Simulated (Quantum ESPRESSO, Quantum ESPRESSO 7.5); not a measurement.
**BaZrO3, cubic perovskite type, strained in the (001) plane: a series in biaxial strain in the plane**

Aim: how the results for BaZrO3, cubic perovskite type, strained in the (001) plane change with biaxial strain in the plane.

Method: plane-wave DFT, PBE, PseudoDojo norm-conserving pseudopotentials, in Quantum ESPRESSO 7.5.

### Step 1. The starting structure

It takes space group Pm-3m (No. 221, cubic). The conventional cell has a = 4.250 Å, b = 4.250 Å, c = 4.250 Å, α = 90.00°, β = 90.00°, γ = 90.00°. Nearest to Ba lie 12 O at 3.01 Å. O has 2 Zr at 2.12 Å and 4 Ba at 3.01 Å nearest. Zr has 6 O at 2.12 Å nearest. Farther neighbours and most contacts between anions are not listed.

Structure file:

```cif
data_structure
_symmetry_space_group_name_H-M 'Pm-3m'
_symmetry_Int_Tables_number 221
_cell_length_a 4.2500
_cell_length_b 4.2500
_cell_length_c 4.2500
_cell_angle_alpha 90.000
_cell_angle_beta 90.000
_cell_angle_gamma 90.000
_cell_volume 76.77
loop_
_atom_site_label
_atom_site_type_symbol
_atom_site_symmetry_multiplicity
_atom_site_Wyckoff_symbol
_atom_site_fract_x
_atom_site_fract_y
_atom_site_fract_z
_atom_site_occupancy
Ba1 Ba 1 a 0.00000 0.00000 0.00000 1
O1 O 3 c 0.50000 0.50000 0.00000 1
Zr1 Zr 1 b 0.50000 0.50000 0.50000 1
```

Set-up: The cubic cell is relaxed first; each member is held at its strain in the plane while the axis along [001] relaxes. pwcond (ikind = 0) gives the complex bands along [001] at three points across. Fixed occupations.

Members -2, -1, 0, 1 and 2 took the same steps and show in the table alone.

### Step 2. Variable-cell relaxation of the reference

The bulk crystal is relaxed in cell and atoms; the members are built on its lattice constants.

The input, ref.vc.in:

```
&control
  prefix = 'ref.vc'
  outdir = './out'
  pseudo_dir = './pseudo'
  nstep = 40
  forc_conv_thr = 0.001
  calculation = 'vc-relax'
/
&system
  ibrav = 0
  nat = 5
  ntyp = 3
  ecutwfc = 90
  ecutrho = 360
  occupations = 'fixed'
/
&electrons
  conv_thr = 1e-10
  mixing_beta = 0.6
  electron_maxstep = 120
/
&ions
/
&cell
  press_conv_thr = 0.2
/
ATOMIC_SPECIES
  Ba  137.3270  Ba.dojo-sr-pbe-0.4.1-standard.upf
  O   15.9990  O.dojo-sr-pbe-0.4.1-standard.upf
  Zr  91.2240  Zr.dojo-sr-pbe-0.4.1-standard.upf
CELL_PARAMETERS angstrom
  4.25000000000000 0.00000000000000 0.00000000000000
  0.00000000000000 4.25000000000000 0.00000000000000
  0.00000000000000 0.00000000000000 4.25000000000000
ATOMIC_POSITIONS crystal
  Ba  0.000000000000 0.000000000000 0.000000000000
  O   0.500000000000 0.500000000000 0.000000000000
  Zr  0.500000000000 0.500000000000 0.500000000000
  O   0.500000000000 0.000000000000 0.500000000000
  O   0.000000000000 0.500000000000 0.500000000000
K_POINTS automatic
  6 6 6 0 0 0
```

Started as:

```console
$ OMP_NUM_THREADS=1 mpirun -n 4 pw.x -nk 4 -in ref.vc.in > ref.vc.out
```

What it wrote:

```text
Program PWSCF v.7.5 starts
[citation notice left out]

     Parallel version (MPI & OpenMP), running on       4 processor cores
     Number of MPI processes:                 4
     Threads/MPI process:                     1

     MPI processes distributed on     1 nodes
[...]
Current dimensions of program PWSCF are:
     Max number of different atomic species (ntypx) = 10
     Max number of k-points (npk) =  40000
     Max angular momentum in pseudopotentials (lmaxx) =  4
     Message from routine setup:
     using ibrav=0 with symmetry is DISCOURAGED, use correct ibrav instead

     K-points division:     npool     =       4
     Subspace diagonalization in iterative solution of the eigenvalue problem:
     a serial algorithm will be used

     G-vector sticks info
     --------------------
     sticks:   dense  smooth     PW     G-vecs:    dense   smooth      PW
     Sum        1861    1861    517                59813    59813    9093

     Using Slab Decomposition

     bravais-lattice index     =            0
     lattice parameter (alat)  =       8.0313  a.u.
     unit-cell volume          =     518.0401 (a.u.)^3
     number of atoms/cell      =            5
     number of atomic types    =            3
     number of electrons       =        40.00
     number of Kohn-Sham states=           20
     kinetic-energy cutoff     =      90.0000  Ry
     charge density cutoff     =     360.0000  Ry
     scf convergence threshold =      1.0E-10
     mixing beta               =       0.6000
     number of iterations used =            8  plain     mixing
     energy convergence thresh.=      1.0E-04
     force convergence thresh. =      1.0E-03
     press convergence thresh. =      2.0E-01
     Exchange-correlation= PBE
                           (   1   4   3   4   0   0   0)
     nstep                     =           40

     celldm(1)=   8.031336  celldm(2)=   0.000000  celldm(3)=   0.000000
     celldm(4)=   0.000000  celldm(5)=   0.000000  celldm(6)=   0.000000

     crystal axes: (cart. coord. in units of alat)
               a(1) = (   1.000000   0.000000   0.000000 )
               a(2) = (   0.000000   1.000000   0.000000 )
               a(3) = (   0.000000   0.000000   1.000000 )

     reciprocal axes: (cart. coord. in units 2 pi/alat)
               b(1) = (  1.000000  0.000000  0.000000 )
               b(2) = (  0.000000  1.000000  0.000000 )
               b(3) = (  0.000000  0.000000  1.000000 )

     PseudoPot. # 1 for Ba read from file:
     ./pseudo/Ba.dojo-sr-pbe-0.4.1-standard.upf
     Pseudo is Norm-conserving + core correction, Zval = 10.0
     Generated using ONCVPSP code by D. R. Hamann
     Using radial grid of 1958 points,  6 beta functions with:
                l(1) =   0
                l(2) =   0
                l(3) =   1
                l(4) =   1
                l(5) =   2
                l(6) =   2

     PseudoPot. # 2 for O  read from file:
     ./pseudo/O.dojo-sr-pbe-0.4.1-standard.upf
     Pseudo is Norm-conserving + core correction, Zval =  6.0
     Generated using ONCVPSP code by D. R. Hamann
     Using radial grid of  936 points,  5 beta functions with:
                l(1) =   0
                l(2) =   0
                l(3) =   1
                l(4) =   1
                l(5) =   2

     PseudoPot. # 3 for Zr read from file:
     ./pseudo/Zr.dojo-sr-pbe-0.4.1-standard.upf
     Pseudo is Norm-conserving + core correction, Zval = 12.0
     Generated using ONCVPSP code by D. R. Hamann
     Using radial grid of 1622 points,  6 beta functions with:
                l(1) =   0
                l(2) =   0
                l(3) =   1
                l(4) =   1
                l(5) =   2
                l(6) =   2

     atomic species   valence    mass     pseudopotential
     Ba               10.00   137.32700     Ba( 1.00)
     O                 6.00    15.99900     O ( 1.00)
     Zr               12.00    91.22400     Zr( 1.00)

     48 Sym. Ops., with inversion, found

   Cartesian axes

     site n.     atom                  positions (alat units)
         1        Ba     tau(   1) = (   0.0000000   0.0000000   0.0000000  )
         2        O      tau(   2) = (   0.5000000   0.5000000   0.0000000  )
         3        Zr     tau(   3) = (   0.5000000   0.5000000   0.5000000  )
         4        O      tau(   4) = (   0.5000000   0.0000000   0.5000000  )
         5        O      tau(   5) = (   0.0000000   0.5000000   0.5000000  )

     number of k points=    20
                       cart. coord. in units 2pi/alat
        k(    1) = (   0.0000000   0.0000000   0.0000000), wk =   0.0092593
        k(    2) = (   0.0000000   0.0000000   0.1666667), wk =   0.0555556
        k(    3) = (   0.0000000   0.0000000   0.3333333), wk =   0.0555556
        k(    4) = (   0.0000000   0.0000000  -0.5000000), wk =   0.0277778
        k(    5) = (   0.0000000   0.1666667   0.1666667), wk =   0.1111111
        k(    6) = (   0.0000000   0.1666667   0.3333333), wk =   0.2222222
        k(    7) = (   0.0000000   0.1666667  -0.5000000), wk =   0.1111111
        k(    8) = (   0.0000000   0.3333333   0.3333333), wk =   0.1111111
        k(    9) = (   0.0000000   0.3333333  -0.5000000), wk =   0.1111111
        k(   10) = (   0.0000000  -0.5000000  -0.5000000), wk =   0.0277778
[...]
k(   20) = (  -0.5000000  -0.5000000  -0.5000000), wk =   0.0092593

     Dense  grid:    59813 G-vectors     FFT dimensions: (  50,  50,  50)

     Estimated max dynamical RAM per process >      77.68 MB

     Estimated total dynamical RAM >     266.91 MB

     Initial potential from superposition of free atoms

     starting charge      39.9811, renormalised to      40.0000
     Starting wfcs are   27 randomized atomic wfcs

     total cpu time spent up to now is        1.5 secs

     per-process dynamical memory:    51.9 Mb

     Self-consistent Calculation

     iteration #  1     ecut=    90.00 Ry     beta= 0.60
     Davidson diagonalization with overlap
     ethr =  1.00E-02,  avg # of iterations =  1.9

     total cpu time spent up to now is        2.6 secs

     total energy              =    -256.59497340 Ry
     estimated scf accuracy    <       1.66551498 Ry

     iteration #  2     ecut=    90.00 Ry     beta= 0.60
[...]
total energy              =    -257.00778112 Ry
     estimated scf accuracy    <       2.00684085 Ry

     iteration #  3     ecut=    90.00 Ry     beta= 0.60
[...]
total energy              =    -257.34025159 Ry
[...]
scf convergence threshold =      1.0E-12
     mixing beta               =       0.6000
     number of iterations used =            8  plain     mixing
     press convergence thresh. =      2.0E-01
     Exchange-correlation= PBE
                           (   1   4   3   4   0   0   0)

     celldm(1)=   8.031336  celldm(2)=   0.000000  celldm(3)=   0.000000
     celldm(4)=   0.000000  celldm(5)=   0.000000  celldm(6)=   0.000000

     crystal axes: (cart. coord. in units of alat)
               a(1) = (   0.994940   0.000000   0.000000 )
               a(2) = (   0.000000   0.994940   0.000000 )
               a(3) = (   0.000000   0.000000   0.994940 )

     reciprocal axes: (cart. coord. in units 2 pi/alat)
               b(1) = (  1.005085  0.000000  0.000000 )
               b(2) = (  0.000000  1.005085  0.000000 )
               b(3) = (  0.000000  0.000000  1.005085 )

     PseudoPot. # 1 for Ba read from file:
     ./pseudo/Ba.dojo-sr-pbe-0.4.1-standard.upf
     Pseudo is Norm-conserving + core correction, Zval = 10.0
     Generated using ONCVPSP code by D. R. Hamann
     Using radial grid of 1958 points,  6 beta functions with:
                l(1) =   0
                l(2) =   0
                l(3) =   1
                l(4) =   1
                l(5) =   2
                l(6) =   2

     PseudoPot. # 2 for O  read from file:
     ./pseudo/O.dojo-sr-pbe-0.4.1-standard.upf
     Pseudo is Norm-conserving + core correction, Zval =  6.0
     Generated using ONCVPSP code by D. R. Hamann
     Using radial grid of  936 points,  5 beta functions with:
                l(1) =   0
                l(2) =   0
                l(3) =   1
                l(4) =   1
                l(5) =   2

     PseudoPot. # 3 for Zr read from file:
     ./pseudo/Zr.dojo-sr-pbe-0.4.1-standard.upf
     Pseudo is Norm-conserving + core correction, Zval = 12.0
     Generated using ONCVPSP code by D. R. Hamann
     Using radial grid of 1622 points,  6 beta functions with:
                l(1) =   0
                l(2) =   0
                l(3) =   1
                l(4) =   1
                l(5) =   2
                l(6) =   2

     atomic species   valence    mass     pseudopotential
     Ba               10.00   137.32700     Ba( 1.00)
     O                 6.00    15.99900     O ( 1.00)
     Zr               12.00    91.22400     Zr( 1.00)

     48 Sym. Ops., with inversion, found

   Cartesian axes

     site n.     atom                  positions (alat units)
         1        Ba     tau(   1) = (   0.0000000   0.0000000   0.0000000  )
         2        O      tau(   2) = (   0.4974702   0.4974702   0.0000000  )
         3        Zr     tau(   3) = (   0.4974702   0.4974702   0.4974702  )
         4        O      tau(   4) = (   0.4974702   0.0000000   0.4974702  )
         5        O      tau(   5) = (   0.0000000   0.4974702   0.4974702  )

     number of k points=    20
                       cart. coord. in units 2pi/alat
        k(    1) = (   0.0000000   0.0000000   0.0000000), wk =   0.0092593
        k(    2) = (   0.0000000   0.0000000   0.1675142), wk =   0.0555556
        k(    3) = (   0.0000000   0.0000000   0.3350285), wk =   0.0555556
        k(    4) = (   0.0000000   0.0000000  -0.5025427), wk =   0.0277778
        k(    5) = (   0.0000000   0.1675142   0.1675142), wk =   0.1111111
        k(    6) = (   0.0000000   0.1675142   0.3350285), wk =   0.2222222
        k(    7) = (   0.0000000   0.1675142  -0.5025427), wk =   0.1111111
        k(    8) = (   0.0000000   0.3350285   0.3350285), wk =   0.1111111
        k(    9) = (   0.0000000   0.3350285  -0.5025427), wk =   0.1111111
        k(   10) = (   0.0000000  -0.5025427  -0.5025427), wk =   0.0277778
[...]
k(   20) = (  -0.5025427  -0.5025427  -0.5025427), wk =   0.0092593

     Dense  grid:    58893 G-vectors     FFT dimensions: (  50,  50,  50)

     Estimated max dynamical RAM per process >      78.13 MB

     Estimated total dynamical RAM >     269.40 MB

     Initial potential from superposition of free atoms

     starting charge      39.9811, renormalised to      40.0000
     Starting wfcs are   27 randomized atomic wfcs

     total cpu time spent up to now is       48.5 secs

     per-process dynamical memory:    57.3 Mb

     Self-consistent Calculation

     iteration #  1     ecut=    90.00 Ry     beta= 0.60
     Davidson diagonalization with overlap
     ethr =  1.00E-06,  avg # of iterations =  7.8

     total cpu time spent up to now is       51.4 secs

     total energy              =    -256.69505638 Ry
     estimated scf accuracy    <       1.54557542 Ry

[...]
iteration # 26     ecut=    90.00 Ry     beta= 0.60
[...]
End of self-consistent calculation

          k = 0.0000 0.0000 0.0000 (  7249 PWs)   bands (ev):

   -37.5862 -15.7810 -15.7160 -15.7160 -15.7160  -6.6707  -6.3731  -6.3731
    -0.8964  -0.8964  -0.8964   8.1067   8.1067   8.1067   8.6420   8.6420
     8.6420   9.3487   9.3487   9.3487

          k = 0.0000 0.0000 0.1675 (  7312 PWs)   bands (ev):

   -37.5855 -15.8738 -15.7145 -15.7145 -15.6650  -6.6704  -6.3678  -6.2099
    -0.8807  -0.8807  -0.8517   7.6709   8.0291   8.0291   8.4060   8.4060
     8.4607   8.7338   9.2607   9.2607

          k = 0.0000 0.0000 0.3350 (  7368 PWs)   bands (ev):

   -37.5841 -15.9992 -15.7115 -15.7115 -15.6196  -6.7592  -6.3574  -5.7653
    -0.8487  -0.8487  -0.7631   6.5730   7.8411   7.8411   8.0395   8.0395
     8.0707   8.1434   9.1490   9.1490

          k = 0.0000 0.0000-0.5025 (  7368 PWs)   bands (ev):

   -37.5834 -16.0545 -15.7101 -15.7101 -15.6024  -6.8120  -6.3521  -5.5167
    -0.8325  -0.8325  -0.7192   6.0019   7.7267   7.7267   7.8531   7.9029
     7.9029   8.0018   9.1099   9.1099

          k = 0.0000 0.1675 0.1675 (  7337 PWs)   bands (ev):

   -37.5848 -15.8911 -15.7701 -15.7131 -15.6345  -6.6207  -6.2509  -6.1957
    -0.9199  -0.8625  -0.7924   7.4672   7.7207   7.9045   7.9481   8.2005
     8.5543   8.6561   9.0009   9.1483

          k = 0.0000 0.1675 0.3350 (  7351 PWs)   bands (ev):

   -37.5834 -15.9781 -15.7772 -15.7101 -15.6212  -6.6529  -6.2339  -5.7917
    -0.9062  -0.8255  -0.7672   6.5492   7.1525   7.5984   7.7486   7.8659
     8.2329   8.6231   8.9176   9.0126

[...]
highest occupied level (ev):     9.5868

!    total energy              =    -257.37253622 Ry
     estimated scf accuracy    <          9.2E-14 Ry

     The total energy is the sum of the following terms:
     one-electron contribution =     -52.62778667 Ry
     hartree contribution      =      50.23093001 Ry
     xc contribution           =     -58.72648057 Ry
     ewald contribution        =    -196.24919899 Ry

     convergence has been achieved in  26 iterations

     Forces acting on atoms (cartesian axes, Ry/au):

     atom    1 type  1   force =     0.00000000    0.00000000    0.00000000
     atom    2 type  2   force =     0.00000000    0.00000000    0.00000000
     atom    3 type  3   force =     0.00000000    0.00000000    0.00000000
     atom    4 type  2   force =     0.00000000    0.00000000    0.00000000
     atom    5 type  2   force =     0.00000000    0.00000000    0.00000000

     Total force =     0.000000     Total SCF correction =     0.000000

     Computing stress (Cartesian axis) and pressure

          total   stress  (Ry/bohr**3)                   (kbar)     P=        0.15
   0.00000105   0.00000000   0.00000000            0.15        0.00        0.00
   0.00000000   0.00000105   0.00000000            0.00        0.15        0.00
   0.00000000   0.00000000   0.00000105            0.00        0.00        0.15

[...]
=------------------------------------------------------------------------------=
   JOB DONE.
=------------------------------------------------------------------------------=
```

Run time: 85 s. Hardware: 4 MPI ranks of Arm Neoverse V1, shared host; peak memory 0.42 GiB.

The steps of the relaxation:

```
step  energy less that of the first step (eV)  largest force (eV/Å)  volume (Å³)
   1                                   0.0000                0.0000        76.77
   2                                  -0.0074                0.0000        75.91
   3                                  -0.0080                0.0000        75.61
   4                                  -0.0079                0.0000        75.61
```

```csv
"conventional cell, symmetrised",before,after,change
a (Å),4.250,4.228,-0.5 %
b (Å),4.250,4.228,-0.5 %
c (Å),4.250,4.228,-0.5 %
volume (Å³/atom),15.35,15.12,-1.5 %
```

The relaxed structure:

```xyz
5
Lattice="4.2285 0.0000 0.0000 0.0000 4.2285 0.0000 0.0000 0.0000 4.2285" Properties=species:S:1:pos:R:3 pbc="T T T"
Ba    0.0000    0.0000    0.0000
O     2.1142    2.1142    0.0000
Zr    2.1142    2.1142    2.1142
O     2.1142    0.0000    2.1142
O     0.0000    2.1142    2.1142
```

 The last row is no step: it is a fresh SCF in the final cell with a new plane-wave basis, +0 meV from the row before.

Read from the output:

| Quantity | Value |
| --- | --- |
| free energy | -3501.7317 eV |
| valence top, on the run's zero | 9.587 eV |

[end of part 1 of 6]

[Logs are printed without paths, hosts, clocks, repeated set-up lines and the standing remarks that a program may print on its own settings, such as how far it seeks lower states.]

[Hosts, paths, dates, database ids (printed as entryN), source tags and the programs' standing remarks are cut or masked in the printed files.]

[Maps of the electrostatic potential energy from the unnamed code leave out the sawtooth potential of an applied field or a dipole correction, so their vacuum need not be flat; planar profiles and work functions include it.]
